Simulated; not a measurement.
# CN on Ta(110), shortbridge start, 2x2 cell: photoemission fingerprints, part 2 of 5

Wanted: core-level shifts and unfolded surface bands for CN on Ta(110), shortbridge start, 2x2 cell.

DFT, PBE, plane-wave PAW, default files, scalar-relativistic.

So far, work function, upper face (eV): step 2 (the clean face) 4.79.

### 3. Relaxation

System of this step: Ta16CN. The cell holds 18 atoms: 1 N, 1 C and 16 Ta. Cell: a = 6.620 Å, b = 5.733 Å, c = 24.652 Å, α = 90.0°, β = 90.0°, γ = 54.7°. It derives from Ta. How the cell was made: adsorbate; added: CN; site: shortbridge; coverage 0.25 monolayer; cell: 2x2; on one face. Regions: ad, 2 atoms (1 N and 1 C); L1, 4 atoms (4 Ta); L2, 4 atoms (4 Ta); L3, 4 atoms (4 Ta); rest, 4 atoms (4 Ta). Vacuum lies along c.

Levels and vacuum steps follow bond lengths, so the atoms are relaxed first. 8 atoms are held to stand for the bulk. A dipole correction cancels the field between unlike faces.

Input file input.yaml:

```yaml
crystal:
  lattice:
    - [6.62, 0.0, 0.0]
    - [3.31, 4.6810468915, 0.0]
    - [0.0, 0.0, 24.6515703372]
  atoms:
    - { symbol: "N", position: [0.001702129, 0.25, 0.695759747] }
    - { symbol: C, position: [0.002251254, 0.25, 0.647892614] }
    - { symbol: Ta, position: [0.0, 0.0, 0.589072831] }
    - { symbol: Ta, position: [0.5, 0.0, 0.589072831] }
    - { symbol: Ta, position: [0.0, 0.5, 0.589072831] }
    - { symbol: Ta, position: [0.5, 0.5, 0.589072831] }
    - { symbol: Ta, position: [0.75, 0.5, 0.494128639] }
    - { symbol: Ta, position: [0.25, 0.5, 0.494128639] }
    - { symbol: Ta, position: [0.75, 0.0, 0.494128639] }
    - { symbol: Ta, position: [0.25, 0.0, 0.494128639] }
    - { symbol: Ta, position: [0.0, 0.0, 0.399184446] }
    - { symbol: Ta, position: [0.5, 0.0, 0.399184446] }
    - { symbol: Ta, position: [0.0, 0.5, 0.399184446] }
    - { symbol: Ta, position: [0.5, 0.5, 0.399184446] }
    - { symbol: Ta, position: [0.75, 0.5, 0.304240253] }
    - { symbol: Ta, position: [0.25, 0.5, 0.304240253] }
    - { symbol: Ta, position: [0.75, 0.0, 0.304240253] }
    - { symbol: Ta, position: [0.25, 0.0, 0.304240253] }
kpoints:
  mp_grid: { grid: [6, 6, 1] }
scf:
  occupations: { method: fermi_dirac, width: 0.05 }
  n_extra_bands: 14
hamiltonian:
  xc: pbe
  pseudopotentials: { kind: paw }
output:
  forces: true
  write_potential: true
  volumetric_format: []
efield:
  axis: 3
  dipole_correction: true
relax:
  f_tol: 0.03
  max_steps: 45
  constraints: [{ sites: [10, 11, 12, 13, 14, 15, 16, 17] }]
```

Started as:

```sh
dft run input.yaml --threads 8 --pin off --max-ram 20480MiB --backend cpu --events-out ev --progress --plain --runs-dir out
```

Numbers of over 12 decimals in the logs are rounded to 6 here.

The log of the run:

```text
[...]
Crystal: 18 atoms, lattice volume = 763.916 Å³
Basis set: ecut = 420 eV, 14975 PW (Γ), exchange–correlation on 90×80×360 points (8 copies of the dense FFT grid, shifted against one another)
Bands: 123, of which v1, the nominal top of the filled ones, is band 109 counted from 1 (108 counted from 0)
Symmetry: 1 space group operations
[...]
k-points: 20 of 36 (time reversal used)
[...]
SCF iter   1: F=—  HF=-159541.306139 eV  |F-HF|=—  |Δ(HF+E_count)|=         —  Δρ=1.03e-2  dr2=2.04e1  ethr=1.77e-3  p=-0.286 e·Å  D=-6.78e-2 V/Å  ΔV_dip=1.67 eV  dr2_dipole=5.26e0  V_vac-E_F(+/−)=6.60/4.93 eV  ⟨swp⟩=11.0  Hψ=12787  notcnv=0  defer=4
[...]
SCF iter   7: F=-159540.802994 eV  HF=-159540.802994 eV  |F-HF|=2.46e-7  |Δ(HF+E_count)|=   1.47e-5  Δρ=1.59e-5  dr2=3.42e-6  ethr=1.04e-8  p=-0.195 e·Å  D=-4.61e-2 V/Å  ΔV_dip=1.14 eV  dr2_dipole=2.15e-7  V_vac-E_F(+/−)=5.96/4.83 eV  ⟨swp⟩=14.2  Hψ=24878  notcnv=0
SCF 1 converged in 7 iterations: F = -159540.802994 eV  dr2 = 3.42e-6
[...]
relax step   1: F+E_penalty+E_count = -159540.80299410 eV  Δ(F+E_penalty+E_count) = +0.000e0 eV  max|allowed force component| = 2.430e0 eV/Å  Δτ_max = 0.0000 Å  (7 SCF iters, dr2 threshold 2.25e-5 eV, accepted)
[...]
SCF iter   7: F=-159541.353074 eV  HF=-159541.353083 eV  |F-HF|=9.44e-6  |Δ(HF+E_count)|=   2.34e-5  Δρ=3.10e-5  dr2=2.35e-5  ethr=4.61e-8  p=-0.232 e·Å  D=-5.50e-2 V/Å  ΔV_dip=1.36 eV  dr2_dipole=2.53e-8  V_vac-E_F(+/−)=6.19/4.84 eV  ⟨swp⟩=13.4  Hψ=26720  notcnv=0
SCF 2 converged in 7 iterations: F = -159541.353074 eV  dr2 = 2.35e-5
[...]
relax step   2: F+E_penalty+E_count = -159541.35307405 eV  Δ(F+E_penalty+E_count) = -5.501e-1 eV  max|allowed force component| = 1.973e0 eV/Å  Δτ_max = 0.1995 Å  (7 SCF iters, dr2 threshold 1.00e-4 eV, accepted)
[...]
SCF iter   6: F=-159541.506510 eV  HF=-159541.506536 eV  |F-HF|=2.64e-5  |Δ(HF+E_count)|=   3.39e-5  Δρ=3.81e-5  dr2=3.62e-5  ethr=4.61e-8  p=-0.262 e·Å  D=-6.21e-2 V/Å  ΔV_dip=1.53 eV  dr2_dipole=5.42e-6  V_vac-E_F(+/−)=6.36/4.83 eV  ⟨swp⟩=13.8  Hψ=27833  notcnv=0
SCF 3 converged in 6 iterations: F = -159541.506510 eV  dr2 = 3.62e-5
relax step   3: F+E_penalty+E_count = -159541.50651000 eV  Δ(F+E_penalty+E_count) = -1.534e-1 eV  max|allowed force component| = 1.012e0 eV/Å  Δτ_max = 0.1938 Å  (6 SCF iters, dr2 threshold 1.00e-4 eV, accepted)
[... from here on, the SCF cycles and remarks between the steps are left out ...]
relax step   4: F+E_penalty+E_count = -159541.48886860 eV  Δ(F+E_penalty+E_count) = +1.764e-2 eV  max|allowed force component| = 3.512e0 eV/Å  Δτ_max = 0.2000 Å  (5 SCF iters, dr2 threshold 1.00e-4 eV, rejected (line search))
relax step   5: F+E_penalty+E_count = -159541.53361601 eV  Δ(F+E_penalty+E_count) = -2.711e-2 eV  max|allowed force component| = 3.682e-1 eV/Å  Δτ_max = 0.0976 Å  (9 SCF iters, accepted)
relax step   6: F+E_penalty+E_count = -159541.54326248 eV  Δ(F+E_penalty+E_count) = -9.646e-3 eV  max|allowed force component| = 1.596e-1 eV/Å  Δτ_max = 0.1000 Å  (5 SCF iters, dr2 threshold 1.80e-5 eV, accepted)
relax step   7: F+E_penalty+E_count = -159541.56237797 eV  Δ(F+E_penalty+E_count) = -1.912e-2 eV  max|allowed force component| = 2.724e-1 eV/Å  Δτ_max = 0.1500 Å  (7 SCF iters, dr2 threshold 3.37e-6 eV, accepted)
relax step   8: F+E_penalty+E_count = -159541.60222943 eV  Δ(F+E_penalty+E_count) = -3.985e-2 eV  max|allowed force component| = 7.200e-1 eV/Å  Δτ_max = 0.1954 Å  (6 SCF iters, dr2 threshold 1.39e-5 eV, accepted)
relax step   9: F+E_penalty+E_count = -159541.68166799 eV  Δ(F+E_penalty+E_count) = -7.944e-2 eV  max|allowed force component| = 4.875e-1 eV/Å  Δτ_max = 0.1945 Å  (6 SCF iters, dr2 threshold 1.00e-4 eV, accepted)
relax step  10: F+E_penalty+E_count = -159541.77880058 eV  Δ(F+E_penalty+E_count) = -9.713e-2 eV  max|allowed force component| = 3.990e-1 eV/Å  Δτ_max = 0.1957 Å  (6 SCF iters, dr2 threshold 1.00e-4 eV, accepted)
relax step  11: F+E_penalty+E_count = -159541.86379689 eV  Δ(F+E_penalty+E_count) = -8.500e-2 eV  max|allowed force component| = 2.672e-1 eV/Å  Δτ_max = 0.1969 Å  (6 SCF iters, dr2 threshold 7.30e-5 eV, accepted)
relax step  12: F+E_penalty+E_count = -159541.94435949 eV  Δ(F+E_penalty+E_count) = -8.056e-2 eV  max|allowed force component| = 1.176e0 eV/Å  Δτ_max = 0.1923 Å  (5 SCF iters, dr2 threshold 3.20e-5 eV, accepted)
relax step  13: F+E_penalty+E_count = -159542.06032024 eV  Δ(F+E_penalty+E_count) = -1.160e-1 eV  max|allowed force component| = 1.915e0 eV/Å  Δτ_max = 0.1953 Å  (5 SCF iters, dr2 threshold 1.00e-4 eV, accepted)
relax step  14: F+E_penalty+E_count = -159542.25561090 eV  Δ(F+E_penalty+E_count) = -1.953e-1 eV  max|allowed force component| = 1.992e0 eV/Å  Δτ_max = 0.1955 Å  (5 SCF iters, dr2 threshold 1.00e-4 eV, accepted)
relax step  15: F+E_penalty+E_count = -159542.51467506 eV  Δ(F+E_penalty+E_count) = -2.591e-1 eV  max|allowed force component| = 1.720e0 eV/Å  Δτ_max = 0.1950 Å  (5 SCF iters, dr2 threshold 1.00e-4 eV, accepted)
relax step  16: F+E_penalty+E_count = -159542.82767417 eV  Δ(F+E_penalty+E_count) = -3.130e-1 eV  max|allowed force component| = 1.586e0 eV/Å  Δτ_max = 0.1952 Å  (5 SCF iters, dr2 threshold 1.00e-4 eV, accepted)
relax step  17: F+E_penalty+E_count = -159543.20549538 eV  Δ(F+E_penalty+E_count) = -3.778e-1 eV  max|allowed force component| = 1.581e0 eV/Å  Δτ_max = 0.1988 Å  (5 SCF iters, dr2 threshold 1.00e-4 eV, accepted)
relax step  18: F+E_penalty+E_count = -159543.61464087 eV  Δ(F+E_penalty+E_count) = -4.091e-1 eV  max|allowed force component| = 1.518e0 eV/Å  Δτ_max = 0.1949 Å  (5 SCF iters, dr2 threshold 1.00e-4 eV, accepted)
relax step  19: F+E_penalty+E_count = -159543.95465240 eV  Δ(F+E_penalty+E_count) = -3.400e-1 eV  max|allowed force component| = 1.096e0 eV/Å  Δτ_max = 0.1946 Å  (5 SCF iters, dr2 threshold 1.00e-4 eV, accepted)
relax step  20: F+E_penalty+E_count = -159544.07078212 eV  Δ(F+E_penalty+E_count) = -1.161e-1 eV  max|allowed force component| = 1.010e0 eV/Å  Δτ_max = 0.1948 Å  (5 SCF iters, dr2 threshold 1.00e-4 eV, accepted)
relax step  21: F+E_penalty+E_count = -159544.10298984 eV  Δ(F+E_penalty+E_count) = -3.221e-2 eV  max|allowed force component| = 7.347e-1 eV/Å  Δτ_max = 0.0704 Å  (5 SCF iters, dr2 threshold 1.00e-4 eV, accepted)
relax step  22: F+E_penalty+E_count = -159544.13295327 eV  Δ(F+E_penalty+E_count) = -2.996e-2 eV  max|allowed force component| = 1.509e-1 eV/Å  Δτ_max = 0.0856 Å  (5 SCF iters, dr2 threshold 1.00e-4 eV, accepted)
relax step  23: F+E_penalty+E_count = -159544.13426788 eV  Δ(F+E_penalty+E_count) = -1.315e-3 eV  max|allowed force component| = 5.850e-2 eV/Å  Δτ_max = 0.0146 Å  (5 SCF iters, dr2 threshold 1.42e-6 eV, accepted)
SCF iter   1: F=—  HF=-159544.135120 eV  |F-HF|=—  |Δ(HF+E_count)|=         —  Δρ=2.54e-4  dr2=5.83e-4  ethr=2.84e-6  p=-0.006 e·Å  D=-1.49e-3 V/Å  ΔV_dip=0.04 eV  dr2_dipole=1.97e-5  V_vac-E_F(+/−)=4.83/4.79 eV  ⟨swp⟩=2.0  Hψ=4076  notcnv=0  defer=23
[...]
SCF iter   6: F=-159544.134585 eV  HF=-159544.134585 eV  |F-HF|=1.13e-8  |Δ(HF+E_count)|=   8.82e-8  Δρ=7.28e-7  dr2=6.40e-9  ethr=4.61e-11  p=-0.007 e·Å  D=-1.60e-3 V/Å  ΔV_dip=0.04 eV  dr2_dipole=7.08e-11  V_vac-E_F(+/−)=4.83/4.79 eV  ⟨swp⟩=11.4  Hψ=20201  notcnv=0
SCF 24 converged in 6 iterations: F = -159544.134585 eV  dr2 = 6.40e-9
relax step  24: F+E_penalty+E_count = -159544.13458540 eV  Δ(F+E_penalty+E_count) = -3.175e-4 eV  max|allowed force component| = 1.136e-2 eV/Å  Δτ_max = 0.0044 Å  (6 SCF iters, accepted)
NSCF: frozen V_eff on 20 k-points
[...]
SCF converged after 6 iterations
Free energy (F): -159544.134585 eV
[...]
Internal energy: -159543.953336 eV  (E = F + TS)
E sigma→0 (E₀):  -159544.043961 eV
Entropy (-TS):   -0.181250 eV (-10.069 meV/atom)
Fermi energy:    4.461528 eV
Dipole field:    D = -0.001595 V/Å  (p = -0.006735 e·Å, saw-weighted, corrected)
Work function:   Φ+ = 4.8338 eV   Φ− = 4.7943 eV
[...]
--- Forces (eV/Å), atoms counted from 1 ---
  atom   1  N      0.00112017     0.00278085    -0.00301712
  atom   2  C      0.00046078    -0.01136343     0.00033689
  atom   3  Ta    -0.00084791     0.00385785    -0.00251081
  atom   4  Ta     0.00100405     0.00490537    -0.00176890
  atom   5  Ta    -0.00048888     0.00138808     0.00043351
  atom   6  Ta    -0.00112967    -0.00027471    -0.00018105
  atom   7  Ta    -0.00116130    -0.00221077     0.00096936
  atom   8  Ta     0.00085990    -0.00187401     0.00068280
  atom   9  Ta    -0.00067562     0.00178871     0.00263400
  atom  10  Ta    -0.00008745    -0.00192628     0.00175865
  atom  11  Ta    -0.11866132     0.00279130    -0.41631809
  atom  12  Ta     0.11925609     0.00276783    -0.41617670
  atom  13  Ta     0.00031916     0.05117300    -0.32715366
  atom  14  Ta     0.00019156    -0.07542319    -0.37869408
  atom  15  Ta    -0.01028092     0.00722999     0.40075576
  atom  16  Ta     0.01019799     0.00719991     0.40076423
  atom  17  Ta    -0.00001679    -0.00243352     0.29133202
  atom  18  Ta    -0.00007037     0.00961348     0.44613709
  max |Σ_I F_I| component: 1.61e-5 eV/Å
--- Band table (eV; the first three rows and the last of 20) ---
  k-point 0: bands = [... 105 lower, 4.6694, 4.7902, 4.8894, 5.0402, 5.1426, 5.2875, 5.5831, 5.6571, ... 10 higher]
  k-point 1: bands = [... 105 lower, 4.6400, 4.7892, 4.8030, 4.9791, 5.0202, 5.1337, 5.1413, 5.3806, ... 10 higher]
  k-point 2: bands = [... 105 lower, 4.4727, 4.4988, 4.5904, 4.6257, 4.7118, 4.7670, 4.7998, 4.9396, ... 10 higher]
  k-point 19: bands = [... 105 lower, 4.0238, 4.0883, 4.0932, 4.1380, 4.1722, 4.3098, 4.5297, 4.6154, ... 10 higher]
--- Relaxed structure (24 steps of the walk, 23 accepted, 0 SCFs on fresh bases) ---
  F+E_penalty+E_count = -159544.13458540 eV   max|allowed force component| = 1.136e-2 eV/Å
  atoms:
    - { symbol: N, position: [0.323140, -0.146299, 0.640134] }
    - { symbol: C, position: [0.182008, 0.135989, 0.640078] }
    - { symbol: Ta, position: [-0.00387015, -0.00141643, 0.587533] }
    - { symbol: Ta, position: [0.505313, -0.00143008, 0.587533] }
    - { symbol: Ta, position: [0.0032744, 0.493483, 0.589783] }
    - { symbol: Ta, position: [0.499071, 0.501905, 0.588874] }
    - { symbol: Ta, position: [0.750901, 0.498971, 0.494033] }
    - { symbol: Ta, position: [0.250156, 0.498964, 0.494035] }
    - { symbol: Ta, position: [0.749834, 0.000366331, 0.493138] }
    - { symbol: Ta, position: [0.250702, -0.00138427, 0.493838] }
    - { symbol: Ta, position: [0.0, 0.0, 0.399184446] }
    - { symbol: Ta, position: [0.5, 0.0, 0.399184446] }
    - { symbol: Ta, position: [2.7755575615628914e-17, 0.500000, 0.399184446] }
    - { symbol: Ta, position: [0.500000, 0.500000, 0.399184446] }
    - { symbol: Ta, position: [0.75, 0.500000, 0.304240253] }
    - { symbol: Ta, position: [0.25, 0.500000, 0.304240253] }
    - { symbol: Ta, position: [0.750000, 0.0, 0.304240253] }
    - { symbol: Ta, position: [0.25, 0.0, 0.304240253] }
```

It took 9.3 min on 8 threads of Arm Neoverse V2, shared host; peak memory 4 GiB; 74 min of CPU time.

This run has no spin polarisation although its electron count is odd.

Step by step (22 of 24):

| step | energy less that of the first step (eV) | largest force component (eV/Å) |
| --- | --- | --- |
| 1 | 0.0000 | 2.4305 |
| 2 | -0.5501 | 1.9731 |
| 3 | -0.7035 | 1.0118 |
| 4 | -0.6859 | 3.5120 |
| 5 | -0.7306 | 0.3682 |
| 6 | -0.7403 | 0.1596 |
| 8 | -0.7992 | 0.7200 |
| 9 | -0.8787 | 0.4875 |
| 10 | -0.9758 | 0.3990 |
| 11 | -1.0608 | 0.2672 |
| 12 | -1.1414 | 1.1763 |
| 13 | -1.2573 | 1.9151 |
| 14 | -1.4526 | 1.9919 |
| 15 | -1.7117 | 1.7202 |
| 16 | -2.0247 | 1.5856 |
| 17 | -2.4025 | 1.5814 |
| 19 | -3.1517 | 1.0957 |
| 20 | -3.2678 | 1.0098 |
| 21 | -3.3000 | 0.7347 |
| 22 | -3.3300 | 0.1509 |
| 23 | -3.3313 | 0.0585 |
| 24 | -3.3316 | 0.0114 |

Relaxation step 4 was tried and not accepted.

The atoms that moved most (Å):

| atom | dx | dy | dz | length |
| --- | --- | --- | --- | --- |
| N1 | 0.816 | -1.855 | -1.371 | 2.447 |
| C2 | 0.813 | -0.534 | -0.193 | 0.991 |
| Ta4 | 0.030 | -0.007 | -0.038 | 0.049 |
| Ta3 | -0.030 | -0.007 | -0.038 | 0.049 |
| Ta5 | 0.000 | -0.031 | 0.018 | 0.035 |
| Ta9 | 0.000 | 0.002 | -0.024 | 0.024 |
| Ta6 | 0.000 | 0.009 | -0.005 | 0.010 |
| Ta10 | 0.000 | -0.006 | -0.007 | 0.010 |

The relaxed structure:

```cif
data_structure
_symmetry_space_group_name_H-M 'P 1'
_symmetry_Int_Tables_number 1
_cell_length_a 6.6200
_cell_length_b 5.7331
_cell_length_c 24.6516
_cell_angle_alpha 90.000
_cell_angle_beta 90.000
_cell_angle_gamma 54.736
_cell_volume 763.92
loop_
_atom_site_label
_atom_site_type_symbol
_atom_site_fract_x
_atom_site_fract_y
_atom_site_fract_z
_atom_site_occupancy
N1 N 0.32314 0.85370 0.64013 1
C2 C 0.18201 0.13599 0.64008 1
Ta3 Ta 0.99613 0.99858 0.58753 1
Ta4 Ta 0.50531 0.99857 0.58753 1
Ta5 Ta 0.00327 0.49348 0.58978 1
Ta6 Ta 0.49907 0.50190 0.58887 1
Ta7 Ta 0.75090 0.49897 0.49403 1
Ta8 Ta 0.25016 0.49896 0.49404 1
Ta9 Ta 0.74983 0.00037 0.49314 1
Ta10 Ta 0.25070 0.99862 0.49384 1
Ta11 Ta 0.00000 0.00000 0.39918 1
Ta12 Ta 0.50000 0.00000 0.39918 1
Ta13 Ta 0.00000 0.50000 0.39918 1
Ta14 Ta 0.50000 0.50000 0.39918 1
Ta15 Ta 0.75000 0.50000 0.30424 1
Ta16 Ta 0.25000 0.50000 0.30424 1
Ta17 Ta 0.75000 0.00000 0.30424 1
Ta18 Ta 0.25000 0.00000 0.30424 1
```

Numbers from this step:

```yaml
free_energy: -159544.1346 eV
energy_at_zero_smearing: -159544.0440 eV
smearing_term_ts: 0.1812 eV
fermi_energy: 4.462 eV
symmetry_operations: 1
work_function_upper_face: 4.834 eV
work_function_lower_face: 4.794 eV
```

The relaxation ends 185 meV an atom lower, with a largest force component of 0.011 eV/Å on the free atoms. For the work function, upper face, step 2 gave 4.79 eV; this run, with 18 atoms, gives 4.83 eV.

[end of part 2 of 5]

[Logs are printed without paths, hosts, clocks, repeated set-up lines and the standing remarks that a program may print on its own settings, such as how far it seeks lower states.]

[Hosts, paths, dates, database ids (printed as entryN), source tags and the programs' standing remarks are cut or masked in the printed files.]

[Maps of the electrostatic potential energy from the program leave out the sawtooth potential of an applied field or a dipole correction, so their vacuum need not be flat; work functions include it.]
